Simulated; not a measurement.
# The perfect W wire along [110], 8 atoms a period, part 2 of 4

What gap, if any, does the W wire along [110], 8 atoms a period have, and how does it change with the functional and under strain?

DFT PBE, plane waves, PAW; relaxation of a wire's period (the session's first sound run).

So far. Step 2 (Relaxation of atoms and period): The cell's length comes to 4.403 Å with spin left out.

## 3. The wire at its relaxed period

This step: DFT PBE, plane waves, PAW; channels and complex bands of a perfect wire.

At the relaxed period the Bloch states of the perfect wire are found at each energy: those that move forward count the open channels, and those that decay describe how a disturbance dies away inside the wire itself. An energy step of 0.035 eV is under the 0.039 eV that the program asks for its thermal average at 300 K.

File input.yaml:

```yaml
crystal:
  lattice:
    - [11.555, 0.0, 0.0]
    - [0.0, 9.042, 0.0]
    - [0.0, 0.0, 4.40266724]
  atoms:
    - { symbol: W, position: [0.301552413, 0.589184131, 0.0] }
    - { symbol: W, position: [0.433728125, 0.381949429, 0.0] }
    - { symbol: W, position: [0.566271875, 0.617998425, 0.0] }
    - { symbol: W, position: [0.698447587, 0.410763723, 0.0] }
    - { symbol: W, position: [0.301552413, 0.410763723, 0.5] }
    - { symbol: W, position: [0.433728125, 0.617998425, 0.5] }
    - { symbol: W, position: [0.566271875, 0.381949429, 0.5] }
    - { symbol: W, position: [0.698447587, 0.589184131, 0.5] }
kpoints:
  mp_grid: { grid: [1, 1, 19] }
  band_path: { path: ["Γ", Z], npoints: 50 }
scf:
  occupations: { method: fermi_dirac, width: 0.05 }
hamiltonian:
  xc: pbe
output:
  transmission:
    e_range: [-2, 2]
    de: 0.035
    kmesh: [1, 1]
    reduced_basis: true
    leads: [[0, 0]]
  dos: { e_range: [-5, 4] }
  write_potential: true
  write_density: true
  volumetric_format: npy
  elf: true
```

Run with:

```sh
> dft run input.yaml --threads 8 --pin off --max-ram 16384MiB --backend cpu --events-out ev --progress --plain --runs-dir out
```

Numbers of over 12 decimals in the logs are rounded to 6 here.

The program printed:

```text
[...]
Crystal: 8 atoms, lattice volume = 459.992 Å³
Basis set: ecut = 420 eV, 9007 PW (Γ)
Bands: 68, of which v1, the nominal top of the filled ones, is band 56 counted from 1 (55 counted from 0)
Symmetry: 8 space group operations
[...]
k-points: 10 of 19
[...]
SCF iter   1: F=—  HF=-83060.212285 eV  |F-HF|=—  |Δ(HF+E_count)|=         —  Δρ=5.98e-3  dr2=1.84e-1  ethr=1.77e-3  ⟨swp⟩=9.2  Hψ=3313  notcnv=0
[...]
SCF iter   9: F=-83060.215100 eV  HF=-83060.215100 eV  |F-HF|=3.99e-9  |Δ(HF+E_count)|=   7.34e-8  Δρ=1.41e-6  dr2=2.43e-8  ethr=8.93e-11  ⟨swp⟩=12.0  Hψ=2122  notcnv=0
SCF 1 converged in 9 iterations: F = -83060.215100 eV  dr2 = 2.43e-8
[...]
NSCF: frozen V_eff on 51 k-points
transmission: 6 of 36 steps passed
transmission: 12 of 36 steps passed
[...]
transmission: 36 of 36 steps passed
WARN: The output density's exchange-correlation potential varies sharply where the density is thin. Do not read a vacuum level from v_tot or v_xc, or from such a field of the output density. On a cell that repeats whose density bears no net charge and no dipole along the vacuum's axis use v_es (v_loc + v_h of the components); under efield.dipole_correction with no amplitude use v_es + v_field, which holds any externa [...]
SCF converged after 9 iterations
Free energy (F): -83060.215100 eV
[...]
Internal energy: -83060.110279 eV  (E = F + TS)
E sigma→0 (E₀):  -83060.162689 eV
Entropy (-TS):   -0.104821 eV (-13.103 meV/atom)
Fermi energy:    3.343759 eV
[...]
--- Band table (eV; the first three rows and the last of 10) ---
  k-point 0: bands = [... 52 lower, 2.8271, 2.8606, 3.0294, 3.1282, 3.1869, 3.6431, 4.0008, 4.0552, ... 8 higher]
  k-point 1: bands = [... 52 lower, 2.8600, 2.8906, 3.0459, 3.0731, 3.1708, 3.6476, 4.0001, 4.0637, ... 8 higher]
  k-point 2: bands = [... 52 lower, 2.8642, 2.9403, 2.9775, 3.0992, 3.1823, 3.6466, 3.9990, 4.0869, ... 8 higher]
  k-point 9: bands = [... 52 lower, 2.6929, 2.7888, 3.0993, 3.2493, 3.3737, 3.4229, 4.2045, 4.2768, ... 8 higher]
--- Transmission ---
  basis      : 921 plane waves across, 6 finite elements along
  points     : 1, standing for a mesh of 1 x 1
  filling    : by the input's occupations and mesh, since the crystals that have channels conduct as metals do. If one of these is a semiconductor, that mesh has misplaced its level
  energies   : 115 from -2.000000 to 1.990000 eV about the Fermi level, 0.035000 eV apart; the leads are filled to 0.000000 eV, and channels, transmission and decay are at -0.005000 eV
  crystal 0  : W8, at the sites [0, 0], period 4.4027 Å: whole cells are its period
    offset         : up to 0.0000 Å between an atom of the period and one for which it stands
    filled         : 8.5 meV under the level at which it is neutral
    channels       : 5.000000e0 a spin
    conductance    : 4.2038e14 S/m² at 300 K; may be off by some 0.1 % by where its bands' edges are placed, 1.3 % from the distance to neutral
```

Elapsed: 4.8 min, on 8 threads of Arm Neoverse V1, shared host; peak memory 4.4 GiB; 31 min of CPU time.

This step gave:

```
energy at zero smearing                                  : -83060.1627 eV
channels at the energy nearest the Fermi level, one spin : 5
conductance of the lead as this run defines it           : 5.669 G₀
band gap                                                 : 0 eV
```

Open channels of the lead, one spin against energy, zero at the Fermi level:

energy (eV), open channels of the lead, one spin and a bar:
```
   -2.000       3.00 ###########
   -1.895       6.00 ######################
   -1.790       8.00 ##############################
   -1.685       6.00 ######################
   -1.615       5.00 ###################
   -1.510       5.00 ###################
   -1.405       5.00 ###################
   -1.300       7.00 ##########################
   -1.195       7.00 ##########################
   -1.090       6.00 ######################
   -0.985       4.00 ###############
   -0.915       2.00 ########
   -0.810       4.00 ###############
   -0.705       6.00 ######################
   -0.600       4.00 ###############
   -0.495       3.00 ###########
   -0.390       2.00 ########
   -0.285       5.00 ###################
   -0.215       4.00 ###############
   -0.110       5.00 ###################
   -0.005       5.00 ###################
    0.100       5.00 ###################
    0.205       1.00 ####
    0.310       0.00 
    0.415       0.00 
    0.485       0.00 
    0.590       0.00 
    0.695       3.00 ###########
    0.800       4.00 ###############
    0.905       4.00 ###############
    1.010       4.00 ###############
    1.115       4.00 ###############
    1.185       4.00 ###############
    1.290       4.00 ###############
    1.395       8.00 ##############################
    1.500       8.00 ##############################
    1.605       3.00 ###########
    1.710       5.00 ###################
    1.815       5.00 ###################
    1.885       7.00 ##########################
```

The slowest values at each energy, most degenerate partners merged, listed up to 1.5 1/Å. The Im kz of the slowest decaying states by energy, zero at the Fermi level:

| energy (eV) | decay 1 (Å⁻¹) | decay 2 (Å⁻¹) | decay 3 (Å⁻¹) | decay 4 (Å⁻¹) |
| --- | --- | --- | --- | --- |
| -2.000 | 0.0924 | 0.105 | 0.125 | 0.143 |
| -1.790 | 0.0545 | 0.228 | 0.311 | 0.561 |
| -1.615 | 0.0384 | 0.101 | 0.191 | 0.199 |
| -1.405 | 0.104 | 0.108 | 0.163 | 0.272 |
| -1.195 | 0.145 | 0.189 | 0.277 | 0.329 |
| -0.985 | 0.0908 | 0.0999 | 0.123 | 0.198 |
| -0.810 | 0.0149 | 0.129 | 0.154 | 0.201 |
| -0.600 | 0.0392 | 0.0993 | 0.147 | 0.183 |
| -0.390 | 0.0389 | 0.0558 | 0.106 | 0.173 |
| -0.215 | 0.00767 | 0.0565 | 0.152 | 0.174 |
| -0.005 | 0.0412 | 0.123 | 0.180 | 0.195 |
| 0.205 | 0.0440 | 0.0867 | 0.0997 | 0.133 |
| 0.415 | 0.0630 | 0.123 | 0.156 | 0.200 |
| 0.590 | 0.0249 | 0.133 | 0.163 | 0.189 |
| 0.800 | 0.0605 | 0.149 | 0.184 | 0.219 |
| 1.010 | 0.141 | 0.145 | 0.156 | 0.183 |
| 1.185 | 0.114 | 0.117 | 0.138 | 0.154 |
| 1.395 | 0.0447 | 0.151 | 0.154 | 0.157 |
| 1.605 | 0.0225 | 0.0555 | 0.0849 | 0.0850 |
| 1.815 | 0.0373 | 0.0730 | 0.0906 | 0.0972 |

The electronic bands at the labelled points (eV, zero at the Fermi level):

| point | band 53 | band 54 | band 55 | band 56 | band 57 | band 58 | band 59 | band 60 |
| --- | --- | --- | --- | --- | --- | --- | --- | --- |
| Γ | -0.52 | -0.48 | -0.31 | -0.22 | -0.16 | 0.30 | 0.66 | 0.71 |
| halfway | -0.83 | -0.83 | 0.04 | 0.05 | 0.11 | 0.23 | 0.68 | 0.74 |
| Z | -0.58 | -0.58 | -0.18 | -0.18 | 0.05 | 0.05 | 0.89 | 0.89 |

Electrostatic potential energy in the ca plane at fractional y = 0.382, with atoms of W within 0.2 Å of it. With pseudopotentials it is smooth inside the atoms' cores, unlike the true potential.

Ten even steps from '0' (-62 eV) to '9' (8 eV), each cell a mean:
```
99999999999999
99999999999999
99999999999999
99999999999999
88999999999988
45789999999864
01479999998630
01478998998630
45788754678864
88986300147898
99986200037899
66887522368876
01478887888631
00378999998510
12588877788742
77887421368887
99986200047999
99987421258999
99998766789999
99999999999999
99999999999999
99999999999999
99999999999999
99999999999999
```
Columns run along c (4.4 Å; values clipped at the 3rd and 97th percentile), rows up along a (11.6 Å). Atoms in or near the plane, at fractional coordinates: W at (0.00, 0.43), W at (0.50, 0.57).

ELF in the ca plane at fractional y = 0.382, with atoms of W within 0.2 Å of it. It is the smooth field of the valence electrons, not physical close to the nuclei.

Ten even steps from '0' (0.01) to '9' (0.68), each cell a mean:
```
00000000000000
00000000000000
11111111111111
11222333332211
22123455542112
86313677752147
79724788863488
79845644565598
76555455545567
45655986974654
34545963884554
44444688854444
89745422344599
28945654564596
88646544455479
33555898965543
66645975984576
87523799952368
66421255421356
44322111112344
22222111122222
11111111111111
00000000000000
00000000000000
```
Columns run along c (4.4 Å), rows up along a (11.6 Å). Atoms in or near the plane, at fractional coordinates: W at (0.00, 0.43), W at (0.50, 0.57).

Valence density in the ca plane at fractional y = 0.382, with atoms of W within 0.2 Å of it. It is the smooth field of the valence electrons, not physical close to the nuclei.

Ten even steps from '0' (0.0 e/Å³) to '9' (5.1 e/Å³), each cell a mean:
```
00000000000000
00000000000000
00000000000000
00000000000000
00000000000000
42100000000013
97300000000158
98410000000159
43101123210123
00001599831000
00002799941000
21101356421011
97310000000158
99510000000279
75210111100136
11001367521001
00002699941000
00001378520000
00000011100000
00000000000000
00000000000000
00000000000000
00000000000000
00000000000000
```
Columns run along c (4.4 Å), rows up along a (11.6 Å). Atoms in or near the plane, at fractional coordinates: W at (0.00, 0.43), W at (0.50, 0.57).

By hand: the program gives 4.2038 × 10^14 S/m² over the cell's cross-section of 104.48 Å² = 1.045 × 10^-18 m², so one cell conducts 4.392 × 10^-4 S. Divided by G0 = 2e²/h = 7.748 × 10^-5 S this is 5.67 G0, a resistance of 2.28 kΩ.

At the computed energy nearest the Fermi level there are 5 channels a spin, and the thermal average gives 5.67 G₀.

## 4. Levels at the same atoms, level LDA, cutoff 420 eV

This step: DFT LDA, plane waves, PAW; bands of a perfect wire at the PBE geometry.

The atoms stay at the PBE geometry and the functional changes. At fixed atoms LDA and the gradient-corrected functionals usually give like bands; this run checks that. Against the first PBE run of this kind, the mesh along the wire has 14 points against 19.

input.yaml, the sections that differ from step 3:

```yaml
kpoints:
  mp_grid: { grid: [1, 1, 14] }
  band_path: { path: ["Γ", Z], npoints: 50 }
hamiltonian:
  xc: lda
# crystal, scf: as in step 3
# output: removed
```

The program printed:

```text
[...]
Crystal: 8 atoms, lattice volume = 459.992 Å³
Basis set: ecut = 420 eV, 9007 PW (Γ)
Bands: 68, of which v1, the nominal top of the filled ones, is band 56 counted from 1 (55 counted from 0)
Symmetry: 8 space group operations
[...]
k-points: 8 of 14
[...]
SCF iter   1: F=—  HF=-81018.272229 eV  |F-HF|=—  |Δ(HF+E_count)|=         —  Δρ=6.10e-3  dr2=1.76e-1  ethr=1.77e-3  ⟨swp⟩=9.4  Hψ=2652  notcnv=0
[...]
SCF iter   8: F=-81018.254545 eV  HF=-81018.254545 eV  |F-HF|=1.06e-8  |Δ(HF+E_count)|=   1.89e-7  Δρ=3.07e-6  dr2=6.86e-8  ethr=8.93e-11  ⟨swp⟩=10.8  Hψ=2184  notcnv=0
SCF 1 converged in 8 iterations: F = -81018.254545 eV  dr2 = 6.86e-8
[...]
SCF converged after 8 iterations
Free energy (F): -81018.254545 eV
[...]
Internal energy: -81018.142828 eV  (E = F + TS)
E sigma→0 (E₀):  -81018.198686 eV
Entropy (-TS):   -0.111717 eV (-13.965 meV/atom)
Fermi energy:    3.041787 eV
[...]
--- Band table (eV; the first three rows and the last of 8) ---
  k-point 0: bands = [... 52 lower, 2.5219, 2.5478, 2.7239, 2.8184, 2.8814, 3.3289, 3.6580, 3.7418, ... 8 higher]
  k-point 1: bands = [... 52 lower, 2.5873, 2.5882, 2.7244, 2.7542, 2.8599, 3.3300, 3.6578, 3.7569, ... 8 higher]
  k-point 2: bands = [... 52 lower, 2.4328, 2.5261, 2.8224, 2.8572, 2.9327, 3.3098, 3.6607, 3.7965, ... 8 higher]
  k-point 7: bands = [... 52 lower, 2.4665, 2.4665, 2.8582, 2.8582, 3.0825, 3.0825, 3.8945, 3.8945, ... 8 higher]
```

The job ended after 11 s (8 threads; peak memory 1.7 GiB; 77 s of CPU time).

Numbers from this step:

```yaml
energy_at_zero_smearing: -81018.1987 eV
```

Electronic bands along the path, in eV, zero at the Fermi level:

| point | band 53 | band 54 | band 55 | band 56 | band 57 | band 58 | band 59 | band 60 |
| --- | --- | --- | --- | --- | --- | --- | --- | --- |
| Γ | -0.52 | -0.49 | -0.32 | -0.22 | -0.16 | 0.29 | 0.62 | 0.70 |
| halfway | -0.84 | -0.82 | 0.04 | 0.07 | 0.11 | 0.21 | 0.66 | 0.70 |
| Z | -0.58 | -0.58 | -0.18 | -0.18 | 0.04 | 0.04 | 0.85 | 0.85 |

Bands cross the Fermi level, as under PBE at the relaxed period.

## 5. Levels at the same atoms, level PBEsol, cutoff 420 eV

This step: DFT PBEsol, plane waves, PAW; bands of a perfect wire at the PBE geometry.

The atoms stay at the PBE geometry and the functional changes. At fixed atoms LDA and the gradient-corrected functionals usually give like bands; this run checks that. Against the first PBE run of this kind, the mesh along the wire has 14 points against 19.

Edit input.yaml of step 4 so:

```diff
@@ -20,2 +20,2 @@
 hamiltonian:
-  xc: lda
+  xc: pbesol
```

The program printed:

```text
[...]
Crystal: 8 atoms, lattice volume = 459.992 Å³
Basis set: ecut = 420 eV, 9007 PW (Γ)
Bands: 68, of which v1, the nominal top of the filled ones, is band 56 counted from 1 (55 counted from 0)
Symmetry: 8 space group operations
[...]
k-points: 8 of 14
[...]
--- Band table (eV; the first three rows and the last of 8) ---
  k-point 0: bands = [... 52 lower, 2.7206, 2.7494, 2.9180, 3.0164, 3.0779, 3.5315, 3.8751, 3.9488, ... 8 higher]
  k-point 1: bands = [... 52 lower, 2.7836, 2.7879, 2.9212, 2.9487, 3.0566, 3.5339, 3.8742, 3.9637, ... 8 higher]
  k-point 2: bands = [... 52 lower, 2.6342, 2.7187, 3.0101, 3.0527, 3.1284, 3.5154, 3.8759, 4.0030, ... 8 higher]
  k-point 7: bands = [... 52 lower, 2.6500, 2.6500, 3.0545, 3.0545, 3.2784, 3.2784, 4.1181, 4.1181, ... 8 higher]
[key lines of the parts left out:]
SCF converged after 9 iterations
Free energy (F): -82032.491976 eV
Fermi energy:    3.234317 eV
```

It took 10 s on 8 threads; peak memory 1.7 GiB; 77 s of CPU time.

The electronic bands at the labelled points (eV, zero at the Fermi level):

| point | band 53 | band 54 | band 55 | band 56 | band 57 | band 58 | band 59 | band 60 |
| --- | --- | --- | --- | --- | --- | --- | --- | --- |
| Γ | -0.51 | -0.48 | -0.32 | -0.22 | -0.16 | 0.30 | 0.64 | 0.71 |
| halfway | -0.83 | -0.83 | 0.05 | 0.05 | 0.11 | 0.22 | 0.67 | 0.72 |
| Z | -0.58 | -0.58 | -0.18 | -0.18 | 0.04 | 0.04 | 0.88 | 0.88 |

Bands cross the Fermi level, as under PBE at the relaxed period.

## 6. Levels at the same atoms, level r2SCAN, cutoff 500 eV

This step: DFT r2SCAN, plane waves, PAW; bands of a perfect wire at the PBE geometry.

The atoms stay at the PBE geometry and the functional changes. r2SCAN also reads the kinetic-energy density; it often gives larger moments and wider gaps than PBE, at a higher cost. Against the first PBE run of this kind, the cutoff is 500 eV against 420 and the mesh along the wire has 14 points against 19.

Edit input.yaml of step 5 so:

```diff
@@ -20,2 +20,2 @@
 hamiltonian:
-  xc: pbesol
+  xc: r2scan
```

The program printed:

```text
[...]
Crystal: 8 atoms, lattice volume = 459.992 Å³
Basis set: ecut = 500 eV, 11599 PW (Γ), exchange–correlation on 360×288×144 points (64 copies of the dense FFT grid, shifted against one another)
Bands: 68, of which v1, the nominal top of the filled ones, is band 56 counted from 1 (55 counted from 0)
Symmetry: 8 space group operations
[...]
k-points: 8 of 14
[...]
--- Band table (eV; the first three rows and the last of 8) ---
  k-point 0: bands = [... 52 lower, 2.7311, 2.8213, 2.9789, 3.0712, 3.1483, 3.6466, 4.0741, 4.0761, ... 8 higher]
  k-point 1: bands = [... 52 lower, 2.7929, 2.8461, 2.9579, 3.0125, 3.1310, 3.6642, 4.0727, 4.0881, ... 8 higher]
  k-point 2: bands = [... 52 lower, 2.6970, 2.7129, 3.0076, 3.1245, 3.1957, 3.6651, 4.0689, 4.1250, ... 8 higher]
  k-point 7: bands = [... 52 lower, 2.6577, 2.6577, 3.0762, 3.0762, 3.3871, 3.3871, 4.3105, 4.3105, ... 8 higher]
[key lines of the parts left out:]
SCF converged after 10 iterations
Free energy (F): -83158.718359 eV
Fermi energy:    3.296954 eV
```

Wall time 22 s (8 threads); peak memory 2.8 GiB; 2.8 min of CPU time.

Bands cross the Fermi level, as under PBE at the relaxed period.

(Part 2 of 4 ends here.)

[Logs are printed without paths, hosts, clocks, repeated set-up lines and the standing remarks that a program may print on its own settings, such as how far it seeks lower states.]

[Hosts, paths, dates, database ids (printed as entryN), source tags and the programs' standing remarks are cut or masked in the printed files.]
